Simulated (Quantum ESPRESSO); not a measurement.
# Carriers in Al3Ga5N8 (alloy, x = 0.625, one random ordering in a cell of 16 atoms, cell built by hand), part 3 of 7

Aim: where do the bands of Al3Ga5N8 (alloy, x = 0.625, one random ordering in a cell of 16 atoms, cell built by hand) have their extrema, how heavy are electrons and holes, and what Seebeck coefficient follows?

Quantum ESPRESSO 7.5; DFT PBEsol, scalar-relativistic, plane waves, GBRV ultrasoft pseudopotentials.

So far, gap on the ground-state mesh (eV): step 2 (a first look on a coarse mesh) 2.49; step 3 (relaxation) 2.51. The relaxed cell has a = 6.301, c = 8.892 Å (conventional setting).

The structure was built from a prototype and need not be the compound's stable phase.

### Step 4. Ground state

The self-consistent density of the unstrained cell, on which its band runs build.

File scf.in:

```
&control
   calculation = 'scf'
   prefix = 'x'
   outdir = './tmp'
   pseudo_dir = './pseudo'
   tprnfor = .true.
   tstress = .true.
/
&system
   ibrav = 0
   nat = 16
   ntyp = 3
   ecutwfc = 45.0
   ecutrho = 270.0
   occupations = 'fixed'
   nbnd = 74
/
&electrons
   conv_thr = 1.0d-12
   mixing_beta = 0.7
   electron_maxstep = 100
/
ATOMIC_SPECIES
 Ga     69.7230  Ga.upf
 Al     26.9815  Al.upf
 N      14.0070  N.upf
CELL_PARAMETERS angstrom
    -3.150378907    3.150378907    4.446176798
     3.150378907   -3.150378907    4.446176798
     3.150378907    3.150378907   -4.446176798
ATOMIC_POSITIONS crystal
 Ga     0.250159469   0.250159469   0.500318937
 Ga     0.250159469   0.749840531   0.000000000
 Al     0.250000000   0.750000000   0.500000000
 Al     0.250469822   0.250469822   0.000000000
 Al     0.749530178   0.749530178   0.000000000
 Ga     0.750000000   0.250000000   0.500000000
 Ga     0.749840531   0.250159469   0.000000000
 Ga     0.749840531   0.749840531   0.499681063
 N      0.380135379   0.630090536   0.750044843
 N      0.372568041   0.127645708   0.244922334
 N      0.369909464   0.119954307   0.750044843
 N      0.369909464   0.619864621   0.249955157
 N      0.872354292   0.117276626   0.244922334
 N      0.872354292   0.627431959   0.755077666
 N      0.880045693   0.630090536   0.249955157
 N      0.882723374   0.127645708   0.755077666
K_POINTS automatic
 6 6 6 0 0 0
```

Started as:

```sh
$ OMP_NUM_THREADS=1 mpirun -n 4 pw.x -nk 4 -in scf.in > scf.out
```

The log of the run:

```text
[banner, memory and clock lines left out]
Program PWSCF v.7.5

     Message from routine setup:
     using ibrav=0 with symmetry is DISCOURAGED, use correct ibrav instead

     G-vector sticks info

     bravais-lattice index     =            0
     lattice parameter (alat)  =      11.8945  a.u.
     unit-cell volume          =    1191.1567 (a.u.)^3
     number of atoms/cell      =           16
     number of atomic types    =            3
     number of electrons       =       144.00
     number of Kohn-Sham states=           74
     kinetic-energy cutoff     =      45.0000  Ry
     charge density cutoff     =     270.0000  Ry
     scf convergence threshold =      1.0E-12
     mixing beta               =       0.7000
     number of iterations used =            8  plain     mixing
     Exchange-correlation= SLA  PW   PSX  PSC
                           (   1   4  10   8   0   0   0)

     celldm(1)=  11.894511  celldm(2)=   0.000000  celldm(3)=   0.000000
     celldm(4)=   0.000000  celldm(5)=   0.000000  celldm(6)=   0.000000

     crystal axes: (cart. coord. in units of alat)
               a(1) = (  -0.500513   0.500513   0.706381 )
               a(2) = (   0.500513  -0.500513   0.706381 )
               a(3) = (   0.500513   0.500513  -0.706381 )

     reciprocal axes: (cart. coord. in units 2 pi/alat)
               b(1) = ( -0.000000  0.998976  0.707833 )
               b(2) = (  0.998976 -0.000000  0.707833 )
               b(3) = (  0.998976  0.998976  0.000000 )

     PseudoPot. # 1 for Ga read from file:
     ./pseudo/Ga.upf
     Pseudo is Ultrasoft + core correction, Zval = 19.0
     Using radial grid of  871 points,  6 beta functions with:
                l(1) =   0
                l(2) =   0
                l(3) =   1
                l(4) =   1
                l(5) =   2
                l(6) =   2
     Q(r) pseudized with  8 coefficients,  rinner =    1.250   1.250   1.250
                                                       1.250   1.250

     PseudoPot. # 2 for Al read from file:
     ./pseudo/Al.upf
     Pseudo is Ultrasoft + core correction, Zval =  3.0
     Using radial grid of  893 points,  3 beta functions with:
                l(1) =   0
                l(2) =   1
                l(3) =   2
     Q(r) pseudized with  8 coefficients,  rinner =    0.900   0.900   0.900
                                                       0.900   0.900

     PseudoPot. # 3 for N  read from file:
     ./pseudo/N.upf
     Pseudo is Ultrasoft + core correction, Zval =  5.0
     Using radial grid of  729 points,  4 beta functions with:
                l(1) =   0
                l(2) =   0
                l(3) =   1
                l(4) =   1
     Q(r) pseudized with  8 coefficients,  rinner =    0.900   0.900   0.900

     atomic species   valence    mass     pseudopotential
     Ga               19.00    69.72300     Ga( 1.00)
     Al                3.00    26.98150     Al( 1.00)
     N                 5.00    14.00700     N ( 1.00)

      8 Sym. Ops. (no inversion) found

   Cartesian axes

     site n.     atom                  positions (alat units)
         1        Ga     tau(   1) = (   0.2504160   0.2504160   0.0000000  )
         2        Ga     tau(   2) = (   0.2500967  -0.2500967   0.7063810  )
         3        Al     tau(   3) = (   0.5005127   0.0000000   0.3531905  )
         4        Al     tau(   4) = (   0.0000000  -0.0000000   0.3538543  )
         5        Al     tau(   5) = (  -0.0000000   0.0000000   1.0589078  )
         6        Ga     tau(   6) = (   0.0000000   0.5005127   0.3531905  )
         7        Ga     tau(   7) = (  -0.2500967   0.2500967   0.7063810  )
         8        Ga     tau(   8) = (   0.2500967   0.2500967   0.7063810  )
         9        N      tau(   9) = (   0.5005127   0.2503012   0.1837870  )
        10        N      tau(  10) = (   0.0000000   0.2451735   0.1803330  )
        11        N      tau(  11) = (   0.2503012   0.5005127  -0.1837870  )
        12        N      tau(  12) = (   0.2502114   0.0000000   0.5225940  )
        13        N      tau(  13) = (  -0.2553392   0.5005127   0.5260480  )
        14        N      tau(  14) = (   0.2553392   0.5005127   0.5260480  )
        15        N      tau(  15) = (   0.0000000   0.2502114   0.8901680  )
        16        N      tau(  16) = (   0.0000000   0.7558519   0.1803330  )

     number of k points=    30
                       cart. coord. in units 2pi/alat
        k(    1) = (   0.0000000   0.0000000   0.0000000), wk =   0.0092593
        k(    2) = (   0.1664960   0.1664960   0.0000000), wk =   0.0370370
        k(    3) = (   0.3329919   0.3329919   0.0000000), wk =   0.0370370
        k(    4) = (  -0.4994879  -0.4994879   0.0000000), wk =   0.0185185
        k(    5) = (   0.1664960  -0.0000000   0.1179722), wk =   0.0740741
        k(    6) = (   0.3329919   0.1664960   0.1179722), wk =   0.1481481
        k(    7) = (   0.4994879   0.3329919   0.1179722), wk =   0.1481481
        k(    8) = (   0.3329919  -0.0000000   0.2359444), wk =   0.0740741
        k(    9) = (   0.4994879   0.1664960   0.2359444), wk =   0.1481481
        k(   10) = (   0.6659838   0.3329919   0.2359444), wk =   0.0740741
        k(   11) = (   0.1664960  -0.1664960   0.2359444), wk =   0.0740741
        k(   12) = (  -0.4994879   0.0000000  -0.3539166), wk =   0.0370370
        k(   13) = (  -0.3329919   0.1664960  -0.3539166), wk =   0.1481481
        k(   14) = (   0.3329919   0.3329919   0.2359444), wk =   0.0740741
        k(   15) = (   0.4994879   0.4994879   0.2359444), wk =   0.0370370
        k(   16) = (   0.0000000   0.0000000   0.2359444), wk =   0.0185185
[...]
k(   23) = (   0.0000000   0.3329919   0.0000000), wk =   0.0370370
        k(   24) = (   0.1664960   0.4994879   0.0000000), wk =   0.0740741
        k(   25) = (  -0.6659838  -0.3329919   0.0000000), wk =   0.0370370
        k(   26) = (  -0.0000000  -0.0000000   0.4718889), wk =   0.0185185
        k(   27) = (  -0.9989757  -0.1664960  -0.1179722), wk =   0.0740741
        k(   28) = (  -0.0000000   0.6659838  -0.0000000), wk =   0.0370370
        k(   29) = (  -0.8324798  -0.1664960  -0.0000000), wk =   0.0370370
        k(   30) = (  -0.9989757  -0.9989757  -0.7078333), wk =   0.0092593

     Dense  grid:    89199 G-vectors     FFT dimensions: (  64,  64,  64)

     Smooth grid:    48583 G-vectors     FFT dimensions: (  54,  54,  54)

     Initial potential from superposition of free atoms

     starting charge     138.9929, renormalised to     144.0000
     Starting wfcs are  104 randomized atomic wfcs

     per-process dynamical memory:   145.2 Mb

[...]
ethr =  6.60E-12,  avg # of iterations =  2.0

     total energy              =   -2256.74596801 Ry
     estimated scf accuracy    <          4.2E-10 Ry

     iteration # 14     ecut=    45.00 Ry     beta= 0.70
     Davidson diagonalization with overlap
     ethr =  2.88E-13,  avg # of iterations =  3.8

     total energy              =   -2256.74596801 Ry
     estimated scf accuracy    <          2.3E-11 Ry

     iteration # 15     ecut=    45.00 Ry     beta= 0.70
     Davidson diagonalization with overlap
     ethr =  1.00E-13,  avg # of iterations =  1.8

     total energy              =   -2256.74596801 Ry
     estimated scf accuracy    <          1.3E-12 Ry

     iteration # 16     ecut=    45.00 Ry     beta= 0.70
     Davidson diagonalization with overlap
     ethr =  1.00E-13,  avg # of iterations =  1.0

     End of self-consistent calculation

          k = 0.0000 0.0000 0.0000 (  6017 PWs)   bands (ev):

   -82.8769 -82.8762 -82.8760 -82.8760 -82.8709 -82.8702 -82.8699 -82.8699
   -82.8650 -82.8650 -82.8646 -82.8646 -82.8323 -82.8198 -82.8198  -6.2455
    -5.2414  -5.0800  -5.0722  -5.0722  -4.7860  -4.7037  -4.7037  -3.6863
    -3.6863  -3.6684  -3.6673  -3.6351  -3.6220  -3.6019  -3.5863  -3.5863
    -3.5139  -3.4990  -3.4990  -3.4645  -3.4222  -3.4220  -3.4049  -3.4049
    -3.3564  -2.7332  -2.7332  -2.4647  -2.3797  -2.0527  -2.0527  -1.9853
     2.4449   2.4449   2.6511   3.0575   3.2595   3.6563   4.1748   6.9388
     6.9388   6.9672   6.9680   6.9711   6.9711   8.3921   8.3921   8.4269
     8.5101   8.6769   8.6769   8.6985   8.7330   9.3099   9.3933   9.3933
    11.9038  12.6266

          k = 0.1665 0.1665 0.0000 (  6078 PWs)   bands (ev):

   -82.8768 -82.8765 -82.8763 -82.8762 -82.8708 -82.8705 -82.8702 -82.8702
   -82.8652 -82.8652 -82.8650 -82.8647 -82.8326 -82.8199 -82.8199  -6.1289
    -5.2391  -5.0967  -5.0715  -5.0682  -4.7865  -4.7381  -4.7069  -3.6834
    -3.6806  -3.6641  -3.6430  -3.6343  -3.6270  -3.6029  -3.5905  -3.5672
    -3.5216  -3.5008  -3.5001  -3.4961  -3.4344  -3.4238  -3.4215  -3.4150
    -3.3674  -2.7873  -2.7837  -2.5200  -2.4096  -2.3207  -2.0072  -1.9774
     2.7537   2.7724   2.9397   3.3498   3.5215   3.7882   4.3960   6.6573
[...]
12.6420  12.9526

          k = 0.3330 0.3330 0.0000 (  6102 PWs)   bands (ev):

[...]
13.7131  13.8683

          k =-0.4995-0.4995 0.0000 (  6074 PWs)   bands (ev):

[...]
14.3417  14.3863

          k = 0.1665-0.0000 0.1180 (  6088 PWs)   bands (ev):

[...]
12.4557  12.9969

          k = 0.3330 0.1665 0.1180 (  6072 PWs)   bands (ev):

[...]
13.3981  13.5830

          k = 0.4995 0.3330 0.1180 (  6071 PWs)   bands (ev):

[...]
14.3483  14.3915

          k = 0.3330-0.0000 0.2359 (  6079 PWs)   bands (ev):

[...]
13.3887  13.8539

          k = 0.4995 0.1665 0.2359 (  6077 PWs)   bands (ev):

[...]
14.1935  14.5256

          k = 0.6660 0.3330 0.2359 (  6047 PWs)   bands (ev):

[...]
14.7679  14.8779

          k = 0.1665-0.1665 0.2359 (  6065 PWs)   bands (ev):

[...]
13.0931  13.5993

          k =-0.4995 0.0000-0.3539 (  6086 PWs)   bands (ev):

[...]
14.0965  14.1987

          k =-0.3330 0.1665-0.3539 (  6077 PWs)   bands (ev):

[...]
13.9744  14.3567

          k = 0.3330 0.3330 0.2359 (  6076 PWs)   bands (ev):

[...]
14.1038  14.2497

          k = 0.4995 0.4995 0.2359 (  6054 PWs)   bands (ev):

[...]
k = 0.0000 0.0000 0.2359 (  6074 PWs)   bands (ev):

[...]
k = 0.4995 0.3330 0.3539 (  6056 PWs)   bands (ev):

[...]
k =-0.0000-0.1665 0.3539 (  6072 PWs)   bands (ev):

[...]
k =-0.9990-0.3330-0.2359 (  6076 PWs)   bands (ev):

[...]
k =-0.8325-0.1665-0.2359 (  6074 PWs)   bands (ev):

[...]
k =-0.0000 0.4995-0.1180 (  6074 PWs)   bands (ev):

[...]
k =-0.8325-0.3330-0.1180 (  6062 PWs)   bands (ev):

[...]
k = 0.0000 0.3330 0.0000 (  6075 PWs)   bands (ev):

[...]
13.0864  13.4717

          k = 0.1665 0.4995 0.0000 (  6078 PWs)   bands (ev):

[...]
14.0723  14.2344

          k =-0.6660-0.3330 0.0000 (  6062 PWs)   bands (ev):

[...]
14.7008  14.7130

          k =-0.0000-0.0000 0.4719 (  6098 PWs)   bands (ev):

[...]
13.6691  13.9854

          k =-0.9990-0.1665-0.1180 (  6074 PWs)   bands (ev):

[...]
14.3609  14.4724

          k =-0.0000 0.6660-0.0000 (  6047 PWs)   bands (ev):

[...]
14.7033  14.8560

          k =-0.8325-0.1665-0.0000 (  6062 PWs)   bands (ev):

[...]
14.7511  14.7870

          k =-0.9990-0.9990-0.7078 (  6074 PWs)   bands (ev):

[...]
-82.8652 -82.8649 -82.8649 -82.8646 -82.8324 -82.8200 -82.8200  -5.4988
    -5.3690  -5.0940  -5.0940  -5.0384  -5.0326  -4.7577  -4.7577  -3.6446
    -3.6446  -3.6394  -3.6388  -3.6388  -3.6263  -3.6127  -3.5899  -3.5166
    -3.5166  -3.5077  -3.4906  -3.4825  -3.4825  -3.4582  -3.4460  -3.4259
    -3.4174  -3.2896  -2.8342  -2.8342  -2.7317  -2.5120  -1.8653  -1.8653
     4.0036   4.0427   4.0427   4.2608   4.8182   4.8444   5.4580   5.6371
     5.9833   5.9943   5.9943   6.3096   6.3652   6.3652   6.3786   6.6560
     7.8232   7.8232   8.2489   8.2489   8.4102   8.4102   8.5212   8.7069
    14.3584  14.4729

     highest occupied, lowest unoccupied level (ev):     9.3933   11.9038

!    total energy              =   -2256.74596801 Ry
     estimated scf accuracy    <          1.9E-14 Ry

     The total energy is the sum of the following terms:
     one-electron contribution =   -1925.55345437 Ry
     hartree contribution      =    1037.95586648 Ry
     xc contribution           =    -296.72176325 Ry
     ewald contribution        =   -1072.42661688 Ry

     convergence has been achieved in  16 iterations

     Forces acting on atoms (cartesian axes, Ry/au):

     atom    1 type  1   force =    -0.00000124   -0.00000124   -0.00000000
     atom    2 type  1   force =     0.00000124   -0.00000124   -0.00000000
     atom    3 type  2   force =     0.00000000   -0.00000000    0.00000000
     atom    4 type  2   force =    -0.00000000   -0.00000000    0.00001426
     atom    5 type  2   force =     0.00000000    0.00000000   -0.00001426
     atom    6 type  1   force =     0.00000000   -0.00000000    0.00000000
     atom    7 type  1   force =    -0.00000124    0.00000124   -0.00000000
     atom    8 type  1   force =     0.00000124    0.00000124   -0.00000000
     atom    9 type  3   force =    -0.00000000    0.00000079    0.00000535
     atom   10 type  3   force =    -0.00000000    0.00000202   -0.00000235
     atom   11 type  3   force =     0.00000079    0.00000000   -0.00000535
     atom   12 type  3   force =    -0.00000079    0.00000000   -0.00000535
     atom   13 type  3   force =     0.00000202    0.00000000    0.00000235
     atom   14 type  3   force =    -0.00000202    0.00000000    0.00000235
     atom   15 type  3   force =    -0.00000000   -0.00000079    0.00000535
     atom   16 type  3   force =     0.00000000   -0.00000202   -0.00000235

     Total force =     0.000024     Total SCF correction =     0.000000

     Computing stress (Cartesian axis) and pressure

          total   stress  (Ry/bohr**3)                   (kbar)     P=       -0.02
  -0.00000004   0.00000000  -0.00000000           -0.01        0.00       -0.00
   0.00000000  -0.00000004  -0.00000000            0.00       -0.01       -0.00
   0.00000000  -0.00000000  -0.00000035            0.00       -0.00       -0.05

     XML data file, charge density, pseudopotentials, collected wavefunctions
```

The job ended after 2.9 min (4 MPI ranks of Arm Neoverse V2, shared host; peak memory 0.26 GiB; 11 min of CPU time).

At this level the gap is 2.51 eV on the k-mesh of the self-consistent run, which can miss the band edges.

(Part 3 of 7 ends here.)

[Launcher and loader lines and one remark on files are left out of these logs.]

[Logs are printed without paths, hosts, clocks, repeated set-up lines and the standing remarks that a program may print on its own settings, such as how far it seeks lower states.]

[Hosts, paths, dates, database ids (printed as entryN), source tags and the programs' standing remarks are cut or masked in the printed files.]
